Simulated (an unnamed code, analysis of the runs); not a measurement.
# From contact to tunnelling in a linear Nb chain, part 3 of 4

Aim: how does the conductance of a linear Nb chain fall as one bond is opened?

unnamed code; DFT PBE, plane waves, PAW; relaxation of a chain's period (the session's first sound run).

So far, conductance of the junction (G₀): step 4 (transmission, stretch of the bond -0.2 Å, k-mesh 1×1×5) 5.73. Also conductance of the lead as this run defines it (G₀): step 3 (the perfect wire) 6.00.

## (5) Transmission between the leads, stretch of the bond 0.3 Å, k-mesh 1×1×5

Level of this step: DFT PBE, plane waves, PAW; transmission of a junction in a chain (unnamed code).

The bond is now opened by 0.3 Å, the other bonds kept.

The cell differs from the one that the last finished run ended in (c 27.398 → 27.898 Å).

input.yaml

```yaml
crystal:
  lattice:
    - [7.5, 0.0, 0.0]
    - [0.0, 7.5, 0.0]
    - [0.0, 0.0, 27.8975327274]
  atoms:
    - { symbol: Nb, position: [0.5, 0.5, 0.0] }
    - { symbol: Nb, position: [0.5, 0.5, 0.082437197] }
    - { symbol: Nb, position: [0.5, 0.5, 0.164874393] }
    - { symbol: Nb, position: [0.5, 0.5, 0.24731159] }
    - { symbol: Nb, position: [0.5, 0.5, 0.329748787] }
    - { symbol: Nb, position: [0.5, 0.5, 0.412185984] }
    - { symbol: Nb, position: [0.5, 0.5, 0.50537682] }
    - { symbol: Nb, position: [0.5, 0.5, 0.587814016] }
    - { symbol: Nb, position: [0.5, 0.5, 0.670251213] }
    - { symbol: Nb, position: [0.5, 0.5, 0.75268841] }
    - { symbol: Nb, position: [0.5, 0.5, 0.835125607] }
    - { symbol: Nb, position: [0.5, 0.5, 0.917562803] }
kpoints:
  mp_grid: { grid: [1, 1, 5] }
scf:
  occupations: { method: fermi_dirac, width: 0.05 }
hamiltonian:
  xc: pbe
output:
  transmission:
    e_range: [-2, 2]
    de: 0.035
    kmesh: [1, 1]
    reduced_basis: true
    leads: [[11, 0]]
  dos: { projected: true, e_range: [-4, 3] }
  write_potential: true
  write_density: true
  volumetric_format: npy
```

On the command line:

```sh
$ dft run input.yaml --threads 4 --pin off --max-ram 8192MiB --backend cpu --events-out ev --progress --plain --runs-dir out
```

Numbers of over 12 decimals in the logs are rounded to 6 here.

The log of the run:

```text
[...]
Crystal: 12 atoms, lattice volume = 1569.236 Å³
Basis set: ecut = 420 eV, 30733 PW (Γ)
Bands: 94, of which v1, the nominal top of the filled ones, is band 78 counted from 1 (77 counted from 0)
Symmetry: 16 space group operations
[...]
k-points: 3 of 5
[...]
SCF iter   1: F=—  HF=-54575.447347 eV  |F-HF|=—  |Δ(HF+E_count)|=         —  Δρ=9.57e-3  dr2=7.01e0  ethr=1.77e-3  ⟨swp⟩=7.0  Hψ=1083  notcnv=0
[...]
SCF iter  10: F=-54575.185220 eV  HF=-54575.185220 eV  |F-HF|=2.50e-9  |Δ(HF+E_count)|=   2.44e-7  Δρ=1.24e-6  dr2=4.41e-8  ethr=6.41e-11  ⟨swp⟩=7.3  Hψ=841  notcnv=0
SCF 1 converged in 10 iterations: F = -54575.185220 eV  dr2 = 4.41e-8
[...]
transmission: 35 of 210 steps passed
transmission: 70 of 210 steps passed
[...]
transmission: 210 of 210 steps passed
[...]
SCF converged after 10 iterations
Free energy (F): -54575.185220 eV
[...]
Internal energy: -54574.928259 eV  (E = F + TS)
E sigma→0 (E₀):  -54575.056740 eV
Entropy (-TS):   -0.256962 eV (-21.413 meV/atom)
Fermi energy:    -1.025561 eV
[...]
--- Band table (eV) ---
  k-point 0: bands = [... 74 lower, -1.2885, -1.2579, -1.1348, -1.1348, -0.9873, -0.9864, -0.9468, -0.9430, ... 12 higher]
  k-point 1: bands = [... 74 lower, -1.2234, -1.1795, -1.0593, -1.0551, -1.0130, -0.9267, -0.9267, -0.8683, ... 12 higher]
  k-point 2: bands = [... 74 lower, -1.2117, -1.1676, -1.1307, -1.0868, -0.7742, -0.7377, -0.6692, -0.6692, ... 12 higher]
--- Transmission ---
  basis      : 497 plane waves across, 35 finite elements along
  points     : 1, standing for a mesh of 1 x 1
[...]
filled         : 16.8 meV over the level at which it is neutral
    channels       : 6.000000e0 a spin
[...]
junction   : crystal 0 to crystal 0, -0.45 to 25.15 Å
    transmission   : 5.412193e0 a spin
[...]
conductance    : 7.4401e14 S/m² at 300 K (7.4391e14 on every other energy)
[...]
resistance     : 1.3412e-4 Ω µm² beyond half of each lead's own
```

Run time: 42 s. Hardware: 4 threads of Arm Neoverse V2, shared host; peak memory 2.3 GiB; 2.6 min of CPU time.

This step gave:

* energy at zero smearing: -54575.0567 eV
* transmission at the energy nearest the Fermi level, one spin: 5.412
* step of the lead's Hamiltonian: 4.6 meV
* conductance of the junction: 5.401 G₀

Table of transmission, one spin by energy, zero at the Fermi level:

energy (eV), transmission, one spin and a bar from the least value:
```
   -2.000       2.22 
   -1.895       2.32 #
   -1.790       2.40 ##
   -1.685       2.46 ##
   -1.615       2.48 ###
   -1.510       2.50 ###
   -1.405       2.92 #######
   -1.300       3.09 ########
   -1.195       3.18 #########
   -1.090       3.26 ##########
   -0.985       3.32 ##########
   -0.915       3.36 ###########
   -0.810       3.41 ###########
   -0.705       3.44 ############
   -0.600       3.48 ############
   -0.495       3.51 ############
   -0.390       4.16 ##################
   -0.285       5.00 ##########################
   -0.215       5.15 ############################
   -0.110       5.35 #############################
   -0.005       5.41 ##############################
    0.100       5.37 ##############################
    0.205       5.28 #############################
    0.310       5.20 ############################
    0.415       5.15 ###########################
    0.485       5.11 ###########################
    0.590       5.05 ###########################
    0.695       4.98 ##########################
    0.800       4.88 #########################
    0.905       4.79 ########################
    1.010       4.72 #######################
    1.115       4.66 #######################
    1.185       4.63 #######################
    1.290       4.60 ######################
    1.395       4.58 ######################
    1.500       4.56 ######################
    1.605       4.55 ######################
    1.710       4.52 ######################
    1.815       4.45 #####################
    1.885       4.37 ####################
```

Projected DOS an atom over height of the atomic layer and energy from the Fermi level. Layers: Nb Nb Nb Nb Nb Nb Nb Nb Nb Nb Nb Nb (hydrogen named only where alone); broadened by a Gaussian of 0.15 eV, since few k-points sample the long cell.

Ten even steps from '0' (0.00 states/eV) to '9' (3.49 states/eV), each cell a mean:
```
111011110111
526335533625
546547745645
554636636455
565748847565
666659956666
887889988788
888988889888
444535535444
333234432333
434345543434
445444444544
243233332342
232133331232
321343343123
334543345433
455542245554
222211112222
111111111111
000000000000
000000000000
000000000000
```
Columns: height of the atomic layer (Å) from 4.6e-9 to 25.6 (not evenly spaced); rows upwards: energy from the Fermi level (eV) from -3.98 to 1.47.

The conductance is 5.40 G₀, with 6 channels a spin open in the lead. The conductance is 0.94 times that of the last run that gave one. The lead's Hamiltonian steps by 4.6 meV, which the program lets pass, though it counts in the error estimate.

## (6) Conductance and thermopower from T(E)

This step: Landauer integrals over the computed T(E), interpolated linearly between its energies (analysis of the runs above).

Conductance and thermopower are moments of T(E) over the thermal window; sliding the window along E stands for a gate that leaves T(E) rigid.

This step gave:

| Quantity | Value |
| --- | --- |
| conductance at 300 K, interpolated from T(E) | 5.400 G₀ |
| thermopower at 300 K | -0.01930 μV/K |
| Lorenz number over L0 | 0.9933 |

T(E) held rigid; rough near sharp steps of T(E). Table of conductance at 300 K by shift of the leads' level:

| shift of the leads' level (eV) | conductance at 300 K (G₀) |
| --- | --- |
| -1.6 | 2.49 |
| -1.4 | 2.90 |
| -1.2 | 3.18 |
| -1.0 | 3.31 |
| -0.8 | 3.41 |
| -0.6 | 3.48 |
| -0.4 | 4.09 |
| -0.2 | 5.18 |
| 0.0 | 5.40 |
| 0.2 | 5.28 |
| 0.4 | 5.15 |
| 0.6 | 5.05 |
| 0.8 | 4.88 |
| 1.0 | 4.73 |
| 1.2 | 4.63 |
| 1.4 | 4.58 |
| 1.6 | 4.55 |

T(E) held rigid; rough near sharp steps of T(E). The thermopower at 300 K by shift of the leads' level:

| shift of the leads' level (eV) | thermopower at 300 K (μV/K) |
| --- | --- |
| -1.65 | -1.18 |
| -1.55 | -2.61 |
| -1.45 | -8.61 |
| -1.40 | -7.00 |
| -1.30 | -2.87 |
| -1.20 | -1.84 |
| -1.10 | -1.56 |
| -1.05 | -1.42 |
| -0.95 | -1.15 |
| -0.85 | -0.934 |
| -0.75 | -0.788 |
| -0.65 | -0.719 |
| -0.60 | -0.816 |
| -0.50 | -4.19 |
| -0.40 | -15.3 |
| -0.30 | -7.44 |
| -0.20 | -3.06 |
| -0.15 | -2.35 |
| -0.05 | -0.744 |
| 0.05 | 0.533 |
| 0.15 | 1.08 |
| 0.20 | 1.11 |
| 0.30 | 0.903 |
| 0.40 | 0.711 |
| 0.50 | 0.752 |
| 0.60 | 0.975 |
| 0.65 | 1.10 |
| 0.75 | 1.28 |
| 0.85 | 1.28 |
| 0.95 | 1.12 |
| 1.05 | 0.884 |
| 1.10 | 0.768 |
| 1.20 | 0.564 |
| 1.30 | 0.400 |
| 1.40 | 0.266 |
| 1.45 | 0.217 |
| 1.55 | 0.212 |
| 1.65 | 0.465 |

The two levels move by half the bias each and T(E) is held rigid. The current from the zero-bias T(E) by bias:

| bias (V) | current from the zero-bias T(E) (μA) |
| --- | --- |
| 0.000 | 0 |
| 0.100 | 41.8 |
| 0.200 | 83.4 |
| 0.300 | 125 |
| 0.400 | 166 |
| 0.500 | 206 |
| 0.600 | 245 |
| 0.700 | 284 |
| 0.800 | 320 |
| 0.900 | 355 |
| 1.000 | 389 |
| 1.100 | 423 |
| 1.200 | 456 |
| 1.300 | 489 |
| 1.400 | 521 |
| 1.500 | 554 |
| 1.600 | 586 |
| 1.700 | 618 |
| 1.800 | 650 |
| 1.900 | 681 |
| 2.000 | 713 |

By hand, Mott's formula: S = −(π²k²T/3e) d ln T/dE, and π²k²T/3e = 7.33 μV/K × eV at 300 K. The computed T is 5.39 at -0.075 eV and 5.39 at +0.065 eV, so d ln T/dE ≈ 0.00416 per eV and S ≈ -0.0305 μV/K, against -0.0193 from the integrals.

The thermopower is -0.0193 μV/K. The Lorenz ratio is 0.99, where the Wiedemann-Franz law gives 1. Moving the level by up to 0.1 eV either way gives -1.6 to 0.90 μV/K.

## (7) Transmission, stretch of the bond 0.7 Å, k-mesh 1×1×5

This step: DFT PBE, plane waves, PAW; transmission of a junction in a chain (unnamed code).

The bond is now opened by 0.7 Å, the other bonds kept.

The cell differs from the one that the last finished run ended in (c 27.898 → 28.298 Å).

input.yaml, the sections that differ from step 5:

```yaml
crystal:
  lattice:
    - [7.5, 0.0, 0.0]
    - [0.0, 7.5, 0.0]
    - [0.0, 0.0, 28.2975327274]
  atoms:
    - { symbol: Nb, position: [0.5, 0.5, 0.0] }
    - { symbol: Nb, position: [0.5, 0.5, 0.081271905] }
    - { symbol: Nb, position: [0.5, 0.5, 0.16254381] }
    - { symbol: Nb, position: [0.5, 0.5, 0.243815715] }
    - { symbol: Nb, position: [0.5, 0.5, 0.32508762] }
    - { symbol: Nb, position: [0.5, 0.5, 0.406359525] }
    - { symbol: Nb, position: [0.5, 0.5, 0.512368569] }
    - { symbol: Nb, position: [0.5, 0.5, 0.593640475] }
    - { symbol: Nb, position: [0.5, 0.5, 0.67491238] }
    - { symbol: Nb, position: [0.5, 0.5, 0.756184285] }
    - { symbol: Nb, position: [0.5, 0.5, 0.83745619] }
    - { symbol: Nb, position: [0.5, 0.5, 0.918728095] }
# kpoints, scf, hamiltonian, output: as in step 5
```

The log of the run:

```text
[...]
Crystal: 12 atoms, lattice volume = 1591.736 Å³
Basis set: ecut = 420 eV, 31159 PW (Γ)
Bands: 94, of which v1, the nominal top of the filled ones, is band 78 counted from 1 (77 counted from 0)
Symmetry: 16 space group operations
[...]
k-points: 3 of 5
[...]
basis      : 497 plane waves across, 35 finite elements along
  points     : 1, standing for a mesh of 1 x 1
[...]
filled         : 41.0 meV over the level at which it is neutral
    channels       : 6.000000e0 a spin
[...]
junction   : crystal 0 to crystal 0, -0.45 to 25.55 Å
    transmission   : 3.599913e0 a spin
[...]
conductance    : 4.9121e14 S/m² at 300 K (4.9088e14 on every other energy)
[...]
resistance     : 8.2584e-4 Ω µm² beyond half of each lead's own
[key lines of the parts left out:]
SCF converged after 12 iterations
Free energy (F): -54574.823977 eV
Fermi energy:    -1.051677 eV
```

The job ended after 43 s (4 threads; peak memory 2.4 GiB).

The conductance is 3.57 G₀, with 6 channels a spin open in the lead. The conductance is 0.66 times that of the last run that gave one. The lead's Hamiltonian steps by 12.0 meV, which the program lets pass, though it counts in the error estimate.

## (8) Transmission, stretch of the bond 1.2 Å, k-mesh 1×1×5

The bond is now opened by 1.2 Å, the other bonds kept.

The cell differs from the one that the last finished run ended in (c 28.298 → 28.798 Å).

input.yaml, the sections that differ from step 7:

```yaml
crystal:
  lattice:
    - [7.5, 0.0, 0.0]
    - [0.0, 7.5, 0.0]
    - [0.0, 0.0, 28.7975327274]
  atoms:
    - { symbol: Nb, position: [0.5, 0.5, 0.0] }
    - { symbol: Nb, position: [0.5, 0.5, 0.079860814] }
    - { symbol: Nb, position: [0.5, 0.5, 0.159721627] }
    - { symbol: Nb, position: [0.5, 0.5, 0.239582441] }
    - { symbol: Nb, position: [0.5, 0.5, 0.319443254] }
    - { symbol: Nb, position: [0.5, 0.5, 0.399304068] }
    - { symbol: Nb, position: [0.5, 0.5, 0.520835118] }
    - { symbol: Nb, position: [0.5, 0.5, 0.600695932] }
    - { symbol: Nb, position: [0.5, 0.5, 0.680556746] }
    - { symbol: Nb, position: [0.5, 0.5, 0.760417559] }
    - { symbol: Nb, position: [0.5, 0.5, 0.840278373] }
    - { symbol: Nb, position: [0.5, 0.5, 0.920139186] }
# kpoints, scf, hamiltonian, output: as in step 7
```

The log of the run:

```text
[...]
Crystal: 12 atoms, lattice volume = 1619.861 Å³
Basis set: ecut = 420 eV, 31649 PW (Γ)
Bands: 94, of which v1, the nominal top of the filled ones, is band 78 counted from 1 (77 counted from 0)
Symmetry: 16 space group operations
[...]
k-points: 3 of 5
[...]
basis      : 497 plane waves across, 36 finite elements along
  points     : 1, standing for a mesh of 1 x 1
[...]
filled         : 61.7 meV over the level at which it is neutral
    channels       : 6.000000e0 a spin
[...]
junction   : crystal 0 to crystal 0, -0.45 to 26.05 Å
    transmission   : 1.859448e0 a spin
[...]
conductance    : 2.5321e14 S/m² at 300 K (2.5299e14 on every other energy)
[...]
resistance     : 2.7393e-3 Ω µm² beyond half of each lead's own
[key lines of the parts left out:]
SCF converged after 12 iterations
Free energy (F): -54574.394400 eV
Fermi energy:    -1.088314 eV
```

Run time: 45 s. Hardware: 4 threads; peak memory 2.4 GiB; 2.8 min of CPU time.

The transmission, one spin by energy, zero at the Fermi level:

energy (eV), transmission, one spin and a bar from the least value:
```
   -2.000       0.49 
   -1.790       0.65 ###
   -1.615       0.83 #######
   -1.405       1.13 ##############
   -1.195       1.17 ###############
   -0.985       1.22 ################
   -0.810       1.27 #################
   -0.600       1.33 ##################
   -0.390       1.43 #####################
   -0.215       1.60 ########################
   -0.005       1.86 ##############################
    0.205       1.66 ##########################
    0.415       1.55 #######################
    0.590       1.49 ######################
    0.800       1.44 #####################
    1.010       1.45 #####################
    1.185       1.49 ######################
    1.395       1.56 #######################
    1.605       1.61 #########################
    1.815       1.57 ########################
```

The conductance is 1.84 G₀, with 6 channels a spin open in the lead. The conductance is 0.52 times that of the last run that gave one. The lead's Hamiltonian steps by 18.1 meV, which the program lets pass, though it counts in the error estimate.

## (9) Transmission between the leads, stretch of the bond 1.8 Å, k-mesh 1×1×5

The bond is now opened by 1.8 Å, the other bonds kept.

The cell differs from the one that the last finished run ended in (c 28.798 → 29.398 Å).

input.yaml

```yaml
crystal:
  lattice:
    - [7.5, 0.0, 0.0]
    - [0.0, 7.5, 0.0]
    - [0.0, 0.0, 29.3975327274]
  atoms:
    - { symbol: Nb, position: [0.5, 0.5, 0.0] }
    - { symbol: Nb, position: [0.5, 0.5, 0.078230864] }
    - { symbol: Nb, position: [0.5, 0.5, 0.156461729] }
    - { symbol: Nb, position: [0.5, 0.5, 0.234692593] }
    - { symbol: Nb, position: [0.5, 0.5, 0.312923457] }
    - { symbol: Nb, position: [0.5, 0.5, 0.391154322] }
    - { symbol: Nb, position: [0.5, 0.5, 0.530614814] }
    - { symbol: Nb, position: [0.5, 0.5, 0.608845678] }
    - { symbol: Nb, position: [0.5, 0.5, 0.687076543] }
    - { symbol: Nb, position: [0.5, 0.5, 0.765307407] }
    - { symbol: Nb, position: [0.5, 0.5, 0.843538271] }
    - { symbol: Nb, position: [0.5, 0.5, 0.921769136] }
kpoints:
  mp_grid: { grid: [1, 1, 5] }
scf:
  occupations: { method: fermi_dirac, width: 0.05 }
hamiltonian:
  xc: pbe
output:
  transmission:
    e_range: [-2, 2]
    de: 0.035
    kmesh: [1, 1]
    reduced_basis: true
    leads: [[11, 0]]
  dos: { projected: true, e_range: [-4, 3] }
  write_potential: true
  write_density: true
  volumetric_format: npy
  elf: true
```

The log of the run:

```text
[...]
Crystal: 12 atoms, lattice volume = 1653.611 Å³
Basis set: ecut = 420 eV, 32395 PW (Γ)
Bands: 94, of which v1, the nominal top of the filled ones, is band 78 counted from 1 (77 counted from 0)
Symmetry: 16 space group operations
[...]
k-points: 3 of 5
[...]
basis      : 497 plane waves across, 37 finite elements along
  points     : 1, standing for a mesh of 1 x 1
[...]
filled         : 66.9 meV over the level at which it is neutral
    channels       : 6.000000e0 a spin
[...]
junction   : crystal 0 to crystal 0, -0.45 to 26.65 Å
    transmission   : 1.132690e0 a spin
[...]
conductance    : 1.5539e14 S/m² at 300 K (1.5534e14 on every other energy)
[...]
resistance     : 5.2256e-3 Ω µm² beyond half of each lead's own
[key lines of the parts left out:]
SCF converged after 12 iterations
Free energy (F): -54573.970990 eV
Fermi energy:    -1.141318 eV
```

Wall time 46 s (4 threads); peak memory 2.5 GiB; 2.8 min of CPU time.

The conductance is 1.13 G₀, with 6 channels a spin open in the lead. The conductance is 0.61 times that of the last run that gave one. The lead's Hamiltonian steps by 19.4 meV, which the program lets pass, though it counts in the error estimate.

## (10) Landauer integrals

This step: Landauer integrals over the computed T(E), interpolated linearly between its energies (analysis of the runs above).

This step gave:

```yaml
conductance_at_300_k_interpolated_from_t_e: 1.128 G₀
thermopower_at_300_k: -0.3468 μV/K
lorenz_number_over_l0: 0.9889
```

T(E) held rigid; rough near sharp steps of T(E). Conductance at 300 K against shift of the leads' level:

| shift of the leads' level (eV) | conductance at 300 K (G₀) |
| --- | --- |
| -1.6 | 0.238 |
| -1.4 | 0.539 |
| -1.2 | 0.695 |
| -1.0 | 0.863 |
| -0.8 | 0.937 |
| -0.6 | 0.954 |
| -0.4 | 0.996 |
| -0.2 | 1.06 |
| 0.0 | 1.13 |
| 0.2 | 1.10 |
| 0.4 | 1.09 |
| 0.6 | 1.08 |
| 0.8 | 1.09 |
| 1.0 | 1.10 |
| 1.2 | 1.12 |
| 1.4 | 1.14 |
| 1.6 | 1.16 |

T(E) held rigid; rough near sharp steps of T(E). The thermopower at 300 K by shift of the leads' level:

| shift of the leads' level (eV) | thermopower at 300 K (μV/K) |
| --- | --- |
| -1.65 | -17.3 |
| -1.55 | -30.9 |
| -1.45 | -29.4 |
| -1.40 | -19.7 |
| -1.30 | -7.33 |
| -1.20 | -7.98 |
| -1.10 | -8.34 |
| -1.05 | -7.32 |
| -0.95 | -4.24 |
| -0.85 | -1.73 |
| -0.75 | -0.658 |
| -0.65 | -0.692 |
| -0.60 | -0.923 |
| -0.50 | -1.54 |
| -0.40 | -2.37 |
| -0.30 | -2.33 |
| -0.20 | -2.53 |
| -0.15 | -2.71 |
| -0.05 | -1.56 |
| 0.05 | 0.637 |
| 0.15 | 1.07 |
| 0.20 | 0.854 |
| 0.30 | 0.423 |
| 0.40 | 0.219 |
| 0.50 | 0.137 |
| 0.60 | 0.0291 |
| 0.65 | -0.0478 |
| 0.75 | -0.218 |
| 0.85 | -0.375 |
| 0.95 | -0.506 |
| 1.05 | -0.617 |
| 1.10 | -0.665 |
| 1.20 | -0.739 |
| 1.30 | -0.765 |
| 1.40 | -0.700 |
| 1.45 | -0.616 |
| 1.55 | -0.307 |
| 1.65 | 0.218 |

The two levels move by half the bias each and T(E) is held rigid. The current from the zero-bias T(E) by bias:

| bias (V) | current from the zero-bias T(E) (μA) |
| --- | --- |
| 0.000 | 0 |
| 0.100 | 8.72 |
| 0.200 | 17.4 |
| 0.300 | 25.9 |
| 0.400 | 34.4 |
| 0.500 | 42.7 |
| 0.600 | 51.0 |
| 0.700 | 59.2 |
| 0.800 | 67.3 |
| 0.900 | 75.3 |
| 1.000 | 83.3 |
| 1.100 | 91.3 |
| 1.200 | 99.2 |
| 1.300 | 107 |
| 1.400 | 115 |
| 1.500 | 123 |
| 1.600 | 131 |
| 1.700 | 138 |
| 1.800 | 146 |
| 1.900 | 154 |
| 2.000 | 162 |

The thermopower is -0.347 μV/K. The Lorenz ratio is 0.99, where the Wiedemann-Franz law gives 1. Moving the level by up to 0.1 eV either way gives -2.5 to 1.1 μV/K.

(Part 3 of 4 ends here.)

[Logs are printed without paths, hosts, clocks, repeated set-up lines and the standing remarks that a program may print on its own settings, such as how far it seeks lower states.]

[Hosts, paths, dates, database ids (printed as entryN), source tags and the programs' standing remarks are cut or masked in the printed files.]
